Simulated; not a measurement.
# Σ5 (310) boundary in bcc W: structure and resistance

Aim: the relaxed structure and the specific resistance of the Σ5 (310) boundary in bcc W.

Method: plane-wave DFT, PBE, PAW files; relaxation of a bicrystal slab with its lowest layers held; PAW set soft_1, in the first sound run; inputs show where later runs differ.

### 1. The structure

The cell holds 19 atoms: 19 W. Its edges and angles: a = 5.248 Å, b = 3.165 Å, c = 29.414 Å, α = 90.0°, β = 90.0°, γ = 72.5°. It derives from W. built on the (3 1 0) plane; 1 overlapping atoms removed and the grains opened by 0.4 Å. Vacuum lies along c.

### 2. Relaxing the bicrystal

The boundary is built by mirroring the lower grain in the boundary plane and removing any atoms that overlap. A thin bicrystal slab is relaxed first, with the lowest layers held and the upper grain free to shift and open.

input.yaml

```yaml
crystal:
  lattice:
    - [5.2482270683, 0.0, 0.0]
    - [0.9542231033, 3.0175184024, 0.0]
    - [0.0, 0.0, 29.4143574102]
  atoms:
    - { symbol: W, position: [0.8, 0.6000000001, 0.1699850155] }
    - { symbol: W, position: [0.2, 0.9, 0.2040091358] }
    - { symbol: W, position: [0.6, 0.2, 0.238033256] }
    - { symbol: W, position: [0.0, 0.5, 0.2720573763] }
    - { symbol: W, position: [0.4, 0.8, 0.3060814965] }
    - { symbol: W, position: [0.8, 0.1, 0.3401056168] }
    - { symbol: W, position: [0.2, 0.4, 0.3741297371] }
    - { symbol: W, position: [0.6, 0.7, 0.4081538573] }
    - { symbol: W, position: [0.0, 0.0, 0.4421779776] }
    - { symbol: W, position: [0.6, 0.7, 0.4898008991] }
    - { symbol: W, position: [0.2, 0.4, 0.5238250193] }
    - { symbol: W, position: [0.8, 0.1, 0.5578491396] }
    - { symbol: W, position: [0.4, 0.8, 0.5918732599] }
    - { symbol: W, position: [0.0, 0.5, 0.6258973801] }
    - { symbol: W, position: [0.6, 0.2, 0.6599215004] }
    - { symbol: W, position: [0.2, 0.9, 0.6939456206] }
    - { symbol: W, position: [0.8, 0.6000000001, 0.7279697409] }
    - { symbol: W, position: [0.4, 0.3000000001, 0.7619938612] }
    - { symbol: W, position: [0.0, 1.0e-10, 0.7960179814] }
kpoints:
  mp_grid: { grid: [8, 8, 1] }
hamiltonian:
  xc: pbe
  pseudopotentials: { kind: paw, paw: { folder: soft_1 } }
scf:
  occupations: { method: fermi_dirac, width: 0.1 }
relax:
  f_tol: 0.03
  max_steps: 80
  constraints: [{ sites: [0, 1, 2] }]
```

The run is started by

```
$ dft run input.yaml --threads 8 --pin off --max-ram 15360MiB --backend cpu --events-out ev --progress --plain --runs-dir out
```

Numbers of over 12 decimals in the logs are rounded to 6 here.

Log:

```text
Engine: dft, aarch64-unknown-linux-gnu
Pseudopotentials: kind: paw
Pseudopotential: W, paw, valence charge 14, recommended cutoff 420 eV (normal), soft_1/W.paw
Functional definition: PBE
  parameter kappa = 0.804
  parameter beta = 0.066725
  exchange = pbe_x(kappa = kappa, mu = beta*pi^2/3)
  correlation = pbe_c(beta = beta)
Crystal: 19 atoms, lattice volume = 465.824 Å³
Basis set: ecut = 420 eV, 9131 PW (Γ), exchange–correlation on 72×48×400 points (8 copies of the dense FFT grid, shifted against one another)
Bands: 160, of which v1, the nominal top of the filled ones, is band 133 counted from 1 (132 counted from 0)
Symmetry: 2 space group operations
Space group: Cm (ITA 8), of the structure as read, at distance tolerance 7.8e-5 Å
k-points: 21 of 64 (time reversal used)
Non-local potential: W, projectors of the file, l = 0: 3, l = 1: 2, l = 2: 2, l = 3: 1
PAW form: soft (Blöchl's): semilocal exchange-correlation on the pseudo side does not see the compensation charge
PAW one-centre angular grid: W, 590 points (default); XC on 64 Gauss nodes
Initial density: superposition of atomic densities (neutral atoms: chi_scale 0, normalization atom)
Initial wavefunctions: pseudopotential atomic-orbital guess
Functional: x = pbe(κ = 0.804, μ = 0.219515), c = pbe(β = 0.066725)
SCF iter   1: F=—  HF=-197330.950934 eV  |F-HF|=—  |Δ(HF+E_count)|=         —  Δρ=5.94e-2  dr2=2.13e2  ethr=3.10e-3  ⟨swp⟩=8.6  Hψ=15094  notcnv=0
preconditioner: auto → LDOS  [metal: Δε(μ)=0.009 eV  Ē_g=5.082 eV  σ=0.100 eV  W_gap=0.02  n_scr=116 (ndim 8)  ℏωp=18.4 eV  f_vac=0.278  D(μ)=12.35/eV (n_scr^D=82)  β→1.0]
SCF iter   2: F=—  HF=-197330.077338 eV  |F-HF|=—  |Δ(HF+E_count)|=   8.74e-1  Δρ=5.72e-2  dr2=3.12e2  ethr=3.10e-3  ⟨swp⟩=9.9  Hψ=13022  notcnv=0  defer=15
SCF iter   3: F=—  HF=-197322.360666 eV  |F-HF|=—  |Δ(HF+E_count)|=    7.72e0  Δρ=1.15e-2  dr2=5.43e0  ethr=3.10e-3  ⟨swp⟩=6.9  Hψ=9682  notcnv=0  defer=26
SCF iter   4: F=—  HF=-197322.116617 eV  |F-HF|=—  |Δ(HF+E_count)|=   2.44e-1  Δρ=3.24e-3  dr2=1.62e-1  ethr=2.04e-3  ⟨swp⟩=3.1  Hψ=4585  notcnv=0  defer=10
SCF iter   5: F=—  HF=-197322.092558 eV  |F-HF|=—  |Δ(HF+E_count)|=   2.41e-2  Δρ=1.38e-3  dr2=6.12e-2  ethr=6.09e-5  ⟨swp⟩=4.0  Hψ=5526  notcnv=0  defer=13
SCF iter   6: F=—  HF=-197322.091868 eV  |F-HF|=—  |Δ(HF+E_count)|=   6.90e-4  Δρ=6.42e-4  dr2=1.46e-2  ethr=2.30e-5  ⟨swp⟩=2.2  Hψ=4491  notcnv=0  defer=7
SCF iter   7: F=—  HF=-197322.091150 eV  |F-HF|=—  |Δ(HF+E_count)|=   7.18e-4  Δρ=1.67e-4  dr2=3.65e-4  ethr=5.48e-6  ⟨swp⟩=2.0  Hψ=4549  notcnv=0  defer=8
SCF iter   8: F=—  HF=-197322.091176 eV  |F-HF|=—  |Δ(HF+E_count)|=   2.63e-5  Δρ=6.80e-5  dr2=1.57e-4  ethr=1.37e-7  ⟨swp⟩=3.0  Hψ=5673  notcnv=0  defer=8
SCF iter   9: F=-197322.091174 eV  HF=-197322.091178 eV  |F-HF|=3.96e-6  |Δ(HF+E_count)|=   1.76e-6  Δρ=2.06e-5  dr2=8.66e-6  ethr=8.46e-9  ⟨swp⟩=4.0  Hψ=12664  notcnv=0
SCF 1 converged in 9 iterations: F = -197322.091174 eV  dr2 = 8.66e-6
  greatest PAW one-centre occupation: 0.999 electrons in one spin orbital (limit 2), on the W atom at site 16 (counted from 0), in its partial waves of l = 0
relax step   1: F+E_penalty+E_count = -197322.09117377 eV  Δ(F+E_penalty+E_count) = +0.000e0 eV  max|allowed force component| = 2.847e0 eV/Å  Δτ_max = 0.0000 Å  (9 SCF iters, dr2 threshold 2.25e-5 eV, accepted)
Initial density: handed on by an earlier stage of this run
Initial wavefunctions: those handed on with the density
iter 1 solved again at ethr=1.22e-3 eV; its pass at ethr=3.10e-3 eV (dr2=3.25e0 eV) is discarded
SCF iter   1: F=—  HF=-197322.860162 eV  |F-HF|=—  |Δ(HF+E_count)|=         —  Δρ=1.32e-2  dr2=3.22e0  ethr=1.22e-3  ⟨swp⟩=1.7  Hψ=12561  notcnv=0  defer=2
preconditioner: auto → LDOS  [metal: Δε(μ)=0.009 eV  Ē_g=4.679 eV  σ=0.100 eV  W_gap=0.02  n_scr=116 (ndim 8)  ℏωp=18.4 eV  f_vac=0.286  D(μ)=13.15/eV (n_scr^D=90)  β→1.0]
SCF iter   2: F=—  HF=-197322.735894 eV  |F-HF|=—  |Δ(HF+E_count)|=   1.24e-1  Δρ=6.21e-3  dr2=6.22e-1  ethr=1.21e-3  ⟨swp⟩=4.0  Hψ=6185  notcnv=0  defer=5
SCF iter   3: F=—  HF=-197322.642938 eV  |F-HF|=—  |Δ(HF+E_count)|=   9.30e-2  Δρ=1.96e-3  dr2=6.24e-2  ethr=2.34e-4  ⟨swp⟩=3.3  Hψ=6873  notcnv=0  defer=5
SCF iter   4: F=—  HF=-197322.631121 eV  |F-HF|=—  |Δ(HF+E_count)|=   1.18e-2  Δρ=4.03e-4  dr2=4.18e-3  ethr=2.35e-5  ⟨swp⟩=2.5  Hψ=5470  notcnv=0  defer=5
SCF iter   5: F=—  HF=-197322.631158 eV  |F-HF|=—  |Δ(HF+E_count)|=   3.67e-5  Δρ=1.31e-4  dr2=4.22e-4  ethr=1.57e-6  ⟨swp⟩=2.0  Hψ=4600  notcnv=0  defer=5
SCF iter   6: F=-197322.631184 eV  HF=-197322.631203 eV  |F-HF|=1.82e-5  |Δ(HF+E_count)|=   4.49e-5  Δρ=5.42e-5  dr2=3.90e-5  ethr=3.76e-8  ⟨swp⟩=3.2  Hψ=12586  notcnv=0
SCF 2 converged in 6 iterations: F = -197322.631184 eV  dr2 = 3.90e-5
  greatest PAW one-centre occupation: 0.999 electrons in one spin orbital (limit 2), on the W atom at site 2 (counted from 0), in its partial waves of l = 0
relax step   2: F+E_penalty+E_count = -197322.63118436 eV  Δ(F+E_penalty+E_count) = -5.400e-1 eV  max|allowed force component| = 1.025e0 eV/Å  Δτ_max = 0.1995 Å  (6 SCF iters, dr2 threshold 1.00e-4 eV, accepted)
SCF iter   1: F=—  HF=-197322.764585 eV  |F-HF|=—  |Δ(HF+E_count)|=         —  Δρ=6.93e-3  dr2=9.08e-1  ethr=2.98e-3  ⟨swp⟩=4.4  Hψ=6083  notcnv=0  defer=6
preconditioner: auto → LDOS  [metal: Δε(μ)=0.016 eV  Ē_g=4.663 eV  σ=0.100 eV  W_gap=0.04  n_scr=116 (ndim 8)  ℏωp=18.4 eV  f_vac=0.284  D(μ)=12.83/eV (n_scr^D=82)  β→1.0]
SCF iter   2: F=—  HF=-197322.732453 eV  |F-HF|=—  |Δ(HF+E_count)|=   3.21e-2  Δρ=3.45e-3  dr2=2.23e-1  ethr=3.41e-4  ⟨swp⟩=2.6  Hψ=5721  notcnv=0  defer=6
SCF iter   3: F=—  HF=-197322.710306 eV  |F-HF|=—  |Δ(HF+E_count)|=   2.21e-2  Δρ=1.08e-3  dr2=2.06e-2  ethr=8.38e-5  ⟨swp⟩=2.6  Hψ=5069  notcnv=0  defer=5
SCF iter   4: F=—  HF=-197322.707079 eV  |F-HF|=—  |Δ(HF+E_count)|=   3.23e-3  Δρ=1.96e-4  dr2=5.86e-4  ethr=7.73e-6  ⟨swp⟩=3.0  Hψ=5810  notcnv=0  defer=5
SCF iter   5: F=-197322.706995 eV  HF=-197322.707021 eV  |F-HF|=2.59e-5  |Δ(HF+E_count)|=   5.75e-5  Δρ=6.58e-5  dr2=5.05e-5  ethr=2.47e-8  ⟨swp⟩=3.5  Hψ=14116  notcnv=0
SCF 3 converged in 5 iterations: F = -197322.706995 eV  dr2 = 5.05e-5
relax step   3: F+E_penalty+E_count = -197322.70699550 eV  Δ(F+E_penalty+E_count) = -7.581e-2 eV  max|allowed force component| = 7.069e-1 eV/Å  Δτ_max = 0.0812 Å  (5 SCF iters, dr2 threshold 6.57e-5 eV, accepted)
[...]
relax step   4: F+E_penalty+E_count = -197322.76164324 eV  Δ(F+E_penalty+E_count) = -5.465e-2 eV  max|allowed force component| = 5.997e-2 eV/Å  Δτ_max = 0.0480 Å  (5 SCF iters, dr2 threshold 6.48e-5 eV, accepted)
[...]
relax step   5: F+E_penalty+E_count = -197322.76310305 eV  Δ(F+E_penalty+E_count) = -1.460e-3 eV  max|allowed force component| = 3.013e-2 eV/Å  Δτ_max = 0.0133 Å  (7 SCF iters, accepted)
SCF iter   1: F=—  HF=-197322.763673 eV  |F-HF|=—  |Δ(HF+E_count)|=         —  Δρ=5.84e-4  dr2=7.64e-3  ethr=3.60e-5  ⟨swp⟩=2.1  Hψ=4879  notcnv=0  defer=5
preconditioner: auto → LDOS  [metal: Δε(μ)=0.014 eV  Ē_g=4.662 eV  σ=0.100 eV  W_gap=0.04  n_scr=116 (ndim 8)  ℏωp=18.4 eV  f_vac=0.284  D(μ)=12.79/eV (n_scr^D=82)  β→1.0]
SCF iter   2: F=—  HF=-197322.763536 eV  |F-HF|=—  |Δ(HF+E_count)|=   1.36e-4  Δρ=1.86e-4  dr2=4.08e-4  ethr=2.87e-6  ⟨swp⟩=1.6  Hψ=3926  notcnv=0  defer=5
SCF iter   3: F=—  HF=-197322.763491 eV  |F-HF|=—  |Δ(HF+E_count)|=   4.56e-5  Δρ=9.89e-5  dr2=1.28e-4  ethr=1.53e-7  ⟨swp⟩=3.0  Hψ=6567  notcnv=0  defer=5
SCF iter   4: F=—  HF=-197322.763475 eV  |F-HF|=—  |Δ(HF+E_count)|=   1.60e-5  Δρ=1.96e-5  dr2=2.88e-6  ethr=4.82e-8  ⟨swp⟩=2.2  Hψ=4714  notcnv=0  defer=5
SCF iter   5: F=—  HF=-197322.763274 eV  |F-HF|=—  |Δ(HF+E_count)|=   2.01e-4  Δρ=5.43e-6  dr2=3.24e-7  ethr=1.08e-9  ⟨swp⟩=3.0  Hψ=6698  notcnv=0  defer=5
SCF iter   6: F=-197322.763274 eV  HF=-197322.763274 eV  |F-HF|=2.37e-8  |Δ(HF+E_count)|=   6.78e-8  Δρ=2.16e-6  dr2=6.41e-8  ethr=3.76e-11  ⟨swp⟩=5.2  Hψ=11846  notcnv=0
SCF 6 converged in 6 iterations: F = -197322.763274 eV  dr2 = 6.41e-8
relax step   6: F+E_penalty+E_count = -197322.76327371 eV  Δ(F+E_penalty+E_count) = -1.707e-4 eV  max|allowed force component| = 1.591e-2 eV/Å  Δτ_max = 0.0068 Å  (6 SCF iters, accepted)
SCF converged after 6 iterations
Free energy (F): -197322.763274 eV
Harris-Foulkes:  -197322.763274 eV  (|F-HF|=2.37e-8)
Internal energy: -197322.337754 eV  (E = F + TS)
E sigma→0 (E₀):  -197322.550514 eV
Entropy (-TS):   -0.425520 eV (-22.396 meV/atom)
Fermi energy:    13.056897 eV
--- Per-component energies (eV) ---
  E_band       = -4036.050922
  E_kinetic    = 7988.427388
  E_local      = -228828.725469  (includes V_loc(G=0)·N_el)
  E_nonlocal   = -478.702914
  E_hartree    = 112372.101020
  E_xc         = -5070.969311
  E_vxc        = -4375.014612  (∫ρ·V_xc dr)
  E_paw        = -162978.168827  (= ΣΔE_a)
  E_vpaw       = -3086.183640  (= ΣTr[D̂ρ^β])
  E_aug_tail   = 0.002835  (compensation charges beyond the density's cutoff)
  E_ewald      = 79673.697524
  E_smearing   = -0.425520  (= −TS)
  E_closure    = -0.000000  (closes the sum)
  Σ components = -197322.763274   (vs F -197322.763274, Δ=0.00e0)
--- Forces (eV/Å), atoms counted from 1 ---
  atom   1  W      0.36219511    -0.11453615     1.90339542
  atom   2  W     -0.50829077     0.16073566    -0.81929175
  atom   3  W      0.14653785    -0.04633934    -1.09364920
  atom   4  W     -0.00205317     0.00064927    -0.00702462
  atom   5  W     -0.00229149     0.00072463     0.00801624
  atom   6  W      0.01216970    -0.00384840    -0.00298374
  atom   7  W     -0.00275097     0.00086993     0.00260928
  atom   8  W     -0.01118288     0.00353634     0.00683008
  atom   9  W     -0.00298039     0.00094248    -0.01590850
  atom  10  W      0.01376488    -0.00435284     0.01434138
  atom  11  W     -0.00136102     0.00043039    -0.00436544
  atom  12  W     -0.00344658     0.00108990     0.00211123
  atom  13  W     -0.00220951     0.00069871     0.00226001
  atom  14  W     -0.00133026     0.00042066     0.00059613
  atom  15  W      0.00252884    -0.00079969     0.00501409
  atom  16  W      0.00187281    -0.00059224    -0.00673984
  atom  17  W      0.00530412    -0.00167731    -0.00284046
  atom  18  W     -0.00396662     0.00125435     0.00631580
  atom  19  W     -0.00246917     0.00078082     0.00128853
  max |Σ_I F_I| component: 4.05e-5 eV/Å
--- Relaxed structure (6 steps of the walk, 6 accepted, 0 SCFs on fresh bases) ---
  F+E_penalty+E_count = -197322.76327371 eV   max|allowed force component| = 1.591e-2 eV/Å
  atoms:
    - { symbol: W, position: [0.800000, 0.600000, 0.169985] }
    - { symbol: W, position: [0.200000, 0.900000, 0.204009] }
    - { symbol: W, position: [0.600000, 0.2, 0.238033256] }
    - { symbol: W, position: [0.00253477, 0.498733, 0.271685] }
    - { symbol: W, position: [0.402710, 0.798645, 0.306076] }
    - { symbol: W, position: [0.805700, 0.097150, 0.340494] }
    - { symbol: W, position: [0.201250, 0.399375, 0.375709] }
    - { symbol: W, position: [0.601842, 0.699079, 0.406017] }
    - { symbol: W, position: [0.00933733, -0.00466866, 0.449747] }
    - { symbol: W, position: [0.601736, 0.699132, 0.493259] }
    - { symbol: W, position: [0.201251, 0.399374, 0.523293] }
    - { symbol: W, position: [0.804307, 0.097847, 0.558865] }
    - { symbol: W, position: [0.400282, 0.799859, 0.593434] }
    - { symbol: W, position: [0.00325513, 0.498372, 0.627064] }
    - { symbol: W, position: [0.605423, 0.197288, 0.661544] }
    - { symbol: W, position: [0.204612, 0.897694, 0.695741] }
    - { symbol: W, position: [0.800461, 0.599769, 0.730925] }
    - { symbol: W, position: [0.394673, 0.302664, 0.764931] }
    - { symbol: W, position: [0.014521, -0.00726069, 0.792605] }
```

Elapsed: 4 min, on 8 threads of Arm Neoverse N1, shared host; peak memory 3.1 GiB.

The steps of the relaxation:

```tsv
step	energy less that of the first step (eV)	largest force component (eV/Å)
1	0.0000	2.8470
2	-0.5400	1.0250
3	-0.6158	0.7069
4	-0.6705	0.0600
5	-0.6719	0.0301
6	-0.6721	0.0159
```

The run keeps the 2 symmetry operations that it works with, so distortions that break them were not tested.

The atoms that moved most (Å):

```tsv
atom	dx	dy	dz	length
W9	0.045	-0.014	0.223	0.227
W19	0.069	-0.022	-0.100	0.124
W10	0.008	-0.003	0.102	0.102
W18	-0.025	0.008	0.086	0.090
W17	0.002	-0.001	0.087	0.087
W8	0.009	-0.003	-0.063	0.064
W16	0.022	-0.007	0.053	0.058
W15	0.026	-0.008	0.048	0.055
```

Numbers from this step:

- free energy: -197322.7633 eV
- energy at zero smearing: -197322.5505 eV
- Fermi energy: 13.06 eV

The largest force component on a free atom ends at 0.016 eV/Å, under the tolerance of 0.03, after 6 steps.

(Continued in part 2 of 3.)

[Logs are printed without paths, hosts, clocks, repeated set-up lines and the standing remarks that a program may print on its own settings, such as how far it seeks lower states.]

[Hosts, paths, dates, database ids (printed as entryN), source tags and the programs' standing remarks are cut or masked in the printed files.]
